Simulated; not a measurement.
# Photoemission of amorphous Ge, part 2 of 6

Aim: make a small model of amorphous Ge and see how disorder spreads its core levels and valence spectrum.

DFT, PBEsol, plane-wave PAW, scalar-relativistic; PAW set soft_1.

So far: Starting point; Relaxing the atoms.

## Step 3: Dynamics at 2200 K

A short run with the thermostat set to 2200 K, starting from rest and too brief to equilibrate, lets the random network rearrange; the cutoff and mesh are cut down, since only a plausible structure is wanted.

Contents of input.yaml:

```yaml
crystal:
  lattice:
    - [8.9779155195, 0.0, 0.0]
    - [0.0, 8.9779155195, 0.0]
    - [0.0, 0.0, 8.9779155195]
  atoms:
    - { symbol: Ge, position: [0.2300662652, 0.315747695, 0.7761736809] }
    - { symbol: Ge, position: [0.0443248176, 0.540556138, 0.7236826296] }
    - { symbol: Ge, position: [0.105692923, 0.0751015613, 0.2625687561] }
    - { symbol: Ge, position: [0.5962446397, 0.5226410574, 0.1241827106] }
    - { symbol: Ge, position: [0.5353952143, 0.5393974297, 0.4603542434] }
    - { symbol: Ge, position: [0.6301527414, 1.025639491, 0.7209434416] }
    - { symbol: Ge, position: [0.573430975, 0.234742794, 0.4059100091] }
    - { symbol: Ge, position: [0.4451107468, 0.7740671763, 0.5975789633] }
    - { symbol: Ge, position: [0.5838038405, 0.1982845777, 0.0621260372] }
    - { symbol: Ge, position: [0.1794859352, 0.8436702045, 0.701905921] }
    - { symbol: Ge, position: [0.7413837141, 0.7149808645, 0.4033191153] }
    - { symbol: Ge, position: [0.5743003308, 0.5401441497, 0.8288163673] }
    - { symbol: Ge, position: [0.785405717, 0.675836305, 0.708679485] }
    - { symbol: Ge, position: [0.3884626915, 0.3704393893, 0.2246286913] }
    - { symbol: Ge, position: [0.5444449446, 0.8227947083, 0.8733191387] }
    - { symbol: Ge, position: [0.2323964215, 0.1076531471, 0.5599067647] }
    - { symbol: Ge, position: [-0.0186628417, 0.3896478922, 0.471179204] }
    - { symbol: Ge, position: [0.3865888494, 1.0344684832, 0.1736075175] }
    - { symbol: Ge, position: [-0.0307015337, 0.3555055106, -0.0549357763] }
    - { symbol: Ge, position: [0.691886768, 0.2784390831, 0.8143618096] }
    - { symbol: Ge, position: [0.8003283477, 0.052754737, 0.1692677802] }
    - { symbol: Ge, position: [0.6058944554, 0.8325300089, 0.161939765] }
    - { symbol: Ge, position: [0.919907732, 0.9357332791, 0.7579364821] }
    - { symbol: Ge, position: [0.9616509815, 0.2206861511, 0.6876437519] }
    - { symbol: Ge, position: [0.4767509957, 0.3416805499, 0.6502462846] }
    - { symbol: Ge, position: [0.3339928452, 0.0503347462, 0.8390847026] }
    - { symbol: Ge, position: [0.5819806599, 0.9522920795, 0.4386919336] }
    - { symbol: Ge, position: [1.0751394106, 1.0521059159, 0.9822177137] }
    - { symbol: Ge, position: [0.792145918, 0.3541181157, 0.2385725107] }
    - { symbol: Ge, position: [0.0867372976, 0.3598030772, 0.2086354319] }
kpoints:
  mp_grid: { grid: [1, 1, 1] }
scf:
  occupations: { method: fermi_dirac, width: 0.1 }
  n_extra_bands: 21
hamiltonian:
  xc: pbesol
  pseudopotentials: { kind: paw, paw: { folder: soft_1 }, xc_functional: pbe }
output:
  forces: true
basis:
  ecutwfc: 320
md:
  timestep: 2.5
  n_steps: 495
  ensemble: nvt_langevin
  temperature: 2200
  seed: 0
```

Run with:

```bash
$ dft run input.yaml --threads 8 --pin off --max-ram 23552MiB --backend cpu --events-out ev --progress --plain --runs-dir out
```

Numbers of over 12 decimals in the logs are rounded to 6 here.

The program printed:

```text
Warning: md: disabling space-group detection — thermal motion breaks the input geometry's symmetry, so no spatial operation reduces the k-mesh or symmetrises the density; time reversal is kept, so that k and −k are solved as one point where they differ and the mesh holds both, and exact exchange and, on two spinor components, a DFT+U term hold to it where the run has them: on two components no moment then forms, and  [...]
[...]
Crystal: 30 atoms, lattice volume = 723.647 Å³
Basis set: ecut = 320 eV, 9435 PW (Γ), exchange–correlation on 108×108×108 points (8 copies of the dense FFT grid, shifted against one another)
Bands: 231, of which v1, the nominal top of the filled ones, is band 210 counted from 1 (209 counted from 0)
Symmetry: 1 space group operations
k-points: 1
[...]
SCF iter   1: F=—  HF=-127603.548809 eV  |F-HF|=—  |Δ(HF+E_count)|=         —  Δρ=2.25e-2  dr2=6.80e0  ethr=3.10e-3  ⟨swp⟩=6.0  Hψ=848  notcnv=0
[...]
SCF iter  15: F=-127601.788753 eV  HF=-127601.788753 eV  |F-HF|=8.32e-9  |Δ(HF+E_count)|=   7.68e-8  Δρ=7.78e-7  dr2=1.79e-8  ethr=7.14e-12  ⟨swp⟩=5.0  Hψ=710  notcnv=0
SCF 1 converged in 15 iterations: F = -127601.788753 eV  dr2 = 1.79e-8
[...]
md step     0: t =     0.00 fs  T =     0.0 K  F+E_penalty+E_count = -127601.78875303 eV  E_kin = 0.000000 eV  (15 SCF iters)
[...]
SCF iter   7: F=-127601.789097 eV  HF=-127601.789097 eV  |F-HF|=3.45e-9  |Δ(HF+E_count)|=   6.42e-9  Δρ=5.11e-7  dr2=4.65e-9  ethr=7.14e-12  ⟨swp⟩=4.0  Hψ=694  notcnv=0
SCF 2 converged in 7 iterations: F = -127601.789097 eV  dr2 = 4.65e-9
md step     1: t =     2.50 fs  T =   115.8 K  F+E_penalty+E_count = -127601.78909726 eV  E_kin = 0.449048 eV  (7 SCF iters)
[...]
SCF iter   7: F=-127601.785890 eV  HF=-127601.785889 eV  |F-HF|=1.39e-8  |Δ(HF+E_count)|=   1.46e-8  Δρ=1.13e-6  dr2=1.75e-8  ethr=7.14e-12  ⟨swp⟩=3.0  Hψ=731  notcnv=0
SCF 3 converged in 7 iterations: F = -127601.785890 eV  dr2 = 1.75e-8
md step     2: t =     5.00 fs  T =   244.5 K  F+E_penalty+E_count = -127601.78588951 eV  E_kin = 0.948017 eV  (7 SCF iters)
[... from here on, the SCF cycles and remarks between the steps are left out ...]
md step     3: t =     7.50 fs  T =   345.5 K  F+E_penalty+E_count = -127601.77473242 eV  E_kin = 1.339640 eV  (8 SCF iters)
md step     4: t =    10.00 fs  T =   404.2 K  F+E_penalty+E_count = -127601.75408276 eV  E_kin = 1.567297 eV  (8 SCF iters)
md step     5: t =    12.50 fs  T =   457.2 K  F+E_penalty+E_count = -127601.72170300 eV  E_kin = 1.773103 eV  (6 SCF iters)
md step     6: t =    15.00 fs  T =   578.1 K  F+E_penalty+E_count = -127601.67623426 eV  E_kin = 2.241719 eV  (7 SCF iters)
md step     7: t =    17.50 fs  T =   661.7 K  F+E_penalty+E_count = -127601.61576593 eV  E_kin = 2.565787 eV  (6 SCF iters)
md step     8: t =    20.00 fs  T =   668.1 K  F+E_penalty+E_count = -127601.54201915 eV  E_kin = 2.590834 eV  (7 SCF iters)
md step     9: t =    22.50 fs  T =   725.1 K  F+E_penalty+E_count = -127601.45827416 eV  E_kin = 2.811681 eV  (7 SCF iters)
md step    10: t =    25.00 fs  T =   896.1 K  F+E_penalty+E_count = -127601.36396111 eV  E_kin = 3.474877 eV  (9 SCF iters)
md step    11: t =    27.50 fs  T =   946.6 K  F+E_penalty+E_count = -127601.25334255 eV  E_kin = 3.670913 eV  (7 SCF iters)
md step    12: t =    30.00 fs  T =   976.2 K  F+E_penalty+E_count = -127601.11776068 eV  E_kin = 3.785580 eV  (6 SCF iters)
md step    13: t =    32.50 fs  T =  1024.8 K  F+E_penalty+E_count = -127600.96754194 eV  E_kin = 3.973983 eV  (7 SCF iters)
md step    14: t =    35.00 fs  T =   943.4 K  F+E_penalty+E_count = -127600.81160916 eV  E_kin = 3.658326 eV  (7 SCF iters)
md step    15: t =    37.50 fs  T =  1058.2 K  F+E_penalty+E_count = -127600.64804237 eV  E_kin = 4.103338 eV  (7 SCF iters)
md step    16: t =    40.00 fs  T =  1057.3 K  F+E_penalty+E_count = -127600.48140162 eV  E_kin = 4.100097 eV  (7 SCF iters)
md step    17: t =    42.50 fs  T =  1129.7 K  F+E_penalty+E_count = -127600.31485870 eV  E_kin = 4.380940 eV  (7 SCF iters)
md step    18: t =    45.00 fs  T =  1067.4 K  F+E_penalty+E_count = -127600.14890902 eV  E_kin = 4.139303 eV  (7 SCF iters)
md step    19: t =    47.50 fs  T =   966.5 K  F+E_penalty+E_count = -127599.98448364 eV  E_kin = 3.747703 eV  (7 SCF iters)
md step    20: t =    50.00 fs  T =   978.1 K  F+E_penalty+E_count = -127599.82438552 eV  E_kin = 3.793033 eV  (9 SCF iters)
md step    21: t =    52.50 fs  T =   941.1 K  F+E_penalty+E_count = -127599.68904686 eV  E_kin = 3.649346 eV  (7 SCF iters)
md step    22: t =    55.00 fs  T =   955.7 K  F+E_penalty+E_count = -127599.59085922 eV  E_kin = 3.706176 eV  (7 SCF iters)
md step    23: t =    57.50 fs  T =   990.7 K  F+E_penalty+E_count = -127599.50764689 eV  E_kin = 3.841822 eV  (7 SCF iters)
md step    24: t =    60.00 fs  T =   913.1 K  F+E_penalty+E_count = -127599.43232874 eV  E_kin = 3.540983 eV  (6 SCF iters)
md step    25: t =    62.50 fs  T =   966.5 K  F+E_penalty+E_count = -127599.38759157 eV  E_kin = 3.748017 eV  (6 SCF iters)
md step    26: t =    65.00 fs  T =   952.9 K  F+E_penalty+E_count = -127599.37393288 eV  E_kin = 3.695296 eV  (7 SCF iters)
md step    27: t =    67.50 fs  T =  1024.5 K  F+E_penalty+E_count = -127599.37124443 eV  E_kin = 3.972714 eV  (6 SCF iters)
md step    28: t =    70.00 fs  T =  1163.5 K  F+E_penalty+E_count = -127599.37072575 eV  E_kin = 4.511955 eV  (7 SCF iters)
md step    29: t =    72.50 fs  T =  1104.5 K  F+E_penalty+E_count = -127599.34939223 eV  E_kin = 4.283010 eV  (7 SCF iters)
md step    30: t =    75.00 fs  T =  1118.3 K  F+E_penalty+E_count = -127599.30224677 eV  E_kin = 4.336468 eV  (9 SCF iters)
md step    31: t =    77.50 fs  T =  1156.4 K  F+E_penalty+E_count = -127599.25066201 eV  E_kin = 4.484400 eV  (6 SCF iters)
md step    32: t =    80.00 fs  T =  1181.4 K  F+E_penalty+E_count = -127599.19772548 eV  E_kin = 4.581278 eV  (6 SCF iters)
md step    33: t =    82.50 fs  T =  1186.1 K  F+E_penalty+E_count = -127599.14198730 eV  E_kin = 4.599340 eV  (6 SCF iters)
md step    34: t =    85.00 fs  T =  1322.5 K  F+E_penalty+E_count = -127599.07916831 eV  E_kin = 5.128428 eV  (7 SCF iters)
md step    35: t =    87.50 fs  T =  1512.0 K  F+E_penalty+E_count = -127598.98769362 eV  E_kin = 5.863080 eV  (7 SCF iters)
md step    36: t =    90.00 fs  T =  1614.0 K  F+E_penalty+E_count = -127598.86515837 eV  E_kin = 6.258946 eV  (6 SCF iters)
md step    37: t =    92.50 fs  T =  1585.8 K  F+E_penalty+E_count = -127598.73351888 eV  E_kin = 6.149321 eV  (6 SCF iters)
md step    38: t =    95.00 fs  T =  1483.2 K  F+E_penalty+E_count = -127598.62052038 eV  E_kin = 5.751543 eV  (6 SCF iters)
md step    39: t =    97.50 fs  T =  1362.3 K  F+E_penalty+E_count = -127598.52962346 eV  E_kin = 5.282841 eV  (6 SCF iters)
[...]
md step    70: t =   175.00 fs  T =  2103.3 K  F+E_penalty+E_count = -127596.55254176 eV  E_kin = 8.156128 eV  (8 SCF iters)
md step    71: t =   177.50 fs  T =  2070.9 K  F+E_penalty+E_count = -127596.46028789 eV  E_kin = 8.030728 eV  (6 SCF iters)
md step    72: t =   180.00 fs  T =  1994.2 K  F+E_penalty+E_count = -127596.33726635 eV  E_kin = 7.733200 eV  (6 SCF iters)
md step    73: t =   182.50 fs  T =  2011.4 K  F+E_penalty+E_count = -127596.18502576 eV  E_kin = 7.799927 eV  (6 SCF iters)
md step    74: t =   185.00 fs  T =  1874.8 K  F+E_penalty+E_count = -127595.99107686 eV  E_kin = 7.270139 eV  (6 SCF iters)
md step    75: t =   187.50 fs  T =  1841.3 K  F+E_penalty+E_count = -127595.74713278 eV  E_kin = 7.140335 eV  (6 SCF iters)
md step    76: t =   190.00 fs  T =  1816.9 K  F+E_penalty+E_count = -127595.50528042 eV  E_kin = 7.045596 eV  (6 SCF iters)
md step    77: t =   192.50 fs  T =  1821.7 K  F+E_penalty+E_count = -127595.27576247 eV  E_kin = 7.064165 eV  (6 SCF iters)
md step    78: t =   195.00 fs  T =  1878.2 K  F+E_penalty+E_count = -127595.02949448 eV  E_kin = 7.283424 eV  (6 SCF iters)
md step    79: t =   197.50 fs  T =  1874.2 K  F+E_penalty+E_count = -127594.75416582 eV  E_kin = 7.267767 eV  (6 SCF iters)
md step    80: t =   200.00 fs  T =  1851.9 K  F+E_penalty+E_count = -127594.45432910 eV  E_kin = 7.181240 eV  (8 SCF iters)
SCF iter   1: F=—  HF=-127594.181187 eV  |F-HF|=—  |Δ(HF+E_count)|=         —  Δρ=2.33e-4  dr2=4.28e-4  ethr=4.08e-7  ⟨swp⟩=6.0  Hψ=912  notcnv=0  defer=1
[...]
SCF iter   6: F=-127594.181537 eV  HF=-127594.181537 eV  |F-HF|=1.04e-8  |Δ(HF+E_count)|=   1.02e-8  Δρ=8.58e-7  dr2=1.41e-8  ethr=7.14e-12  ⟨swp⟩=4.0  Hψ=717  notcnv=0
SCF 82 converged in 6 iterations: F = -127594.181537 eV  dr2 = 1.41e-8
[...]
md step    81: t =   202.50 fs  T =  1824.7 K  F+E_penalty+E_count = -127594.18153667 eV  E_kin = 7.075900 eV  (6 SCF iters)
SCF iter   1: F=—  HF=-127593.972525 eV  |F-HF|=—  |Δ(HF+E_count)|=         —  Δρ=2.42e-4  dr2=3.68e-4  ethr=1.02e-6  ⟨swp⟩=6.0  Hψ=885  notcnv=0  defer=1
[...]
SCF iter   6: F=-127593.972845 eV  HF=-127593.972845 eV  |F-HF|=2.07e-9  |Δ(HF+E_count)|=  8.73e-11  Δρ=5.95e-7  dr2=4.38e-9  ethr=7.14e-12  ⟨swp⟩=4.0  Hψ=710  notcnv=0
SCF 83 converged in 6 iterations: F = -127593.97284
```

It took 12 min on 8 threads of Arm Neoverse V1, shared host; peak memory 0.74 GiB; 86 min of CPU time.

In the SCF lines HF is the Harris–Foulkes energy and dr2 the Hartree energy of the density residual, in eV; the loop may stop once dr2 is under the threshold and the program's other checks hold. Hψ counts applications of the Hamiltonian.

The trajectory, sampled:

| time (fs) | T (K) | potential (meV/atom) |
| --- | --- | --- |
| 0.0 | 0 | 0.0 |
| 82.5 | 1186 | 88.2 |
| 165.0 | 2149 | 172.6 |
| 247.5 | 1571 | 263.1 |
| 330.0 | 2031 | 217.5 |
| 412.5 | 2199 | 215.7 |
| 495.0 | 2011 | 265.4 |
| 577.5 | 2190 | 233.0 |
| 660.0 | 2091 | 253.2 |
| 742.5 | 1824 | 322.3 |
| 825.0 | 2296 | 279.6 |
| 907.5 | 2436 | 283.1 |
| 990.0 | 2402 | 254.4 |
| 1072.5 | 2655 | 317.1 |
| 1155.0 | 2441 | 317.8 |
| 1237.5 | 2520 | 300.6 |

Mean square displacement at the end: Ge 6.1 Å².

Positions (Å) and forces (eV/Å) at 1237.5 fs:

```xyz
30
Lattice="8.978 0.000 0.000 0.000 8.978 0.000 0.000 0.000 8.978" Properties=species:S:1:pos:R:3:forces:R:3 pbc="T T T"
Ge    2.219    4.969    5.871    0.719   -1.138   -0.930
Ge    0.547    6.812    5.686   -2.180    0.141    0.090
Ge    0.043    0.247    0.899   -0.011    0.716    0.819
Ge    4.373    6.838    2.301   -2.491    0.278    1.376
Ge    5.514    5.183    3.430    0.962   -1.333    0.186
Ge    4.236    9.665    7.531   -0.571   -0.545   -0.673
Ge    5.163    2.553    2.299   -0.143   -0.041   -0.595
Ge    5.122    8.155    4.677   -1.453   -3.565    0.700
Ge    6.822    1.067   -1.050   -0.004    0.317    0.578
Ge    1.837   10.127    8.424   -0.137    0.602   -0.833
Ge    6.473    6.024    6.131   -1.563    1.412   -0.469
Ge    4.679    4.132    5.462   -0.368    0.344   -0.182
Ge    8.019    4.454    6.982   -1.189    0.157    0.496
Ge    4.829    3.088   -1.361    0.821    0.217    1.060
Ge    4.005    5.866    8.844    0.309   -0.226   -0.785
Ge    2.379    1.152    2.398   -0.902   -0.085   -0.511
Ge   -1.495    3.192    4.955   -0.737   -0.908   -0.668
Ge    4.323    9.256    1.129    0.253    1.588    0.142
Ge   -1.440    2.285    1.258    0.008    0.259   -0.167
Ge   10.206    2.801    4.413   -2.167    1.361   -0.793
Ge    5.970   -1.511    0.835    2.511    0.190   -1.947
Ge    6.707    9.264    2.834    0.375   -0.115   -1.195
Ge   11.852    7.390    6.314    2.096    1.741    0.087
Ge   10.182   -0.011    4.588    0.510    0.378    0.477
Ge    5.426    1.437    4.662    0.761    3.010    0.765
Ge    3.088    1.777    5.167    1.659   -1.593    1.533
Ge    7.375    8.708    5.840    0.467   -0.918   -0.496
Ge    8.989   10.625    6.461    0.357   -0.618    0.440
Ge    6.497    4.981    0.169    0.130   -0.748    0.157
Ge    1.125    3.959   -1.176    1.977   -0.880    1.336
```

The pair distribution g(r), Ge–Ge has structure finer than the step of the table below, so its rows give means over 0.25 Å, whole bins alone (the curve runs from 0.0375 to 5.96 Å). Peaks (Å: height): 2.662: 2.56, 3.712: 1.42, 4.387: 1.31, 4.987: 1.23, 5.213: 1.58.

From the last frames. Pair distribution g(r), Ge–Ge against r; means over each step:

r (Å), pair distribution g(r), Ge–Ge and a bar:
```
     2.00       0.00 
     2.25       0.58 ########
     2.50       1.98 ############################
     2.75       2.13 ##############################
     3.00       1.28 ##################
     3.25       0.77 ###########
     3.50       0.83 ############
     3.75       1.14 ################
     4.00       0.84 ############
     4.25       0.86 ############
     4.50       0.99 ##############
     4.75       0.94 #############
     5.00       0.96 ##############
     5.25       1.24 #################
     5.50       0.94 #############
     5.75       0.76 ###########
```

Beyond half the shortest lattice vector, 4.5 Å, g(r) counts periodic images.

Numbers from this step:

| Quantity | Value |
| --- | --- |
| free energy | -127592.7705 eV |
| energy at zero smearing | -127592.5472 eV |
| smearing term TS | 0.4466 eV |
| Fermi energy | 7.236 eV |
| gap by band count | 0.2525 eV |

(Part 2 of 6 ends here.)

[Logs are printed without paths, hosts, clocks, repeated set-up lines and the standing remarks that a program may print on its own settings, such as how far it seeks lower states.]

[Hosts, paths, dates, database ids (printed as entryN), source tags and the programs' standing remarks are cut or masked in the printed files.]

[Maps of the electrostatic potential energy from the program leave out the sawtooth potential of an applied field or a dipole correction, so their vacuum need not be flat; work functions include it.]
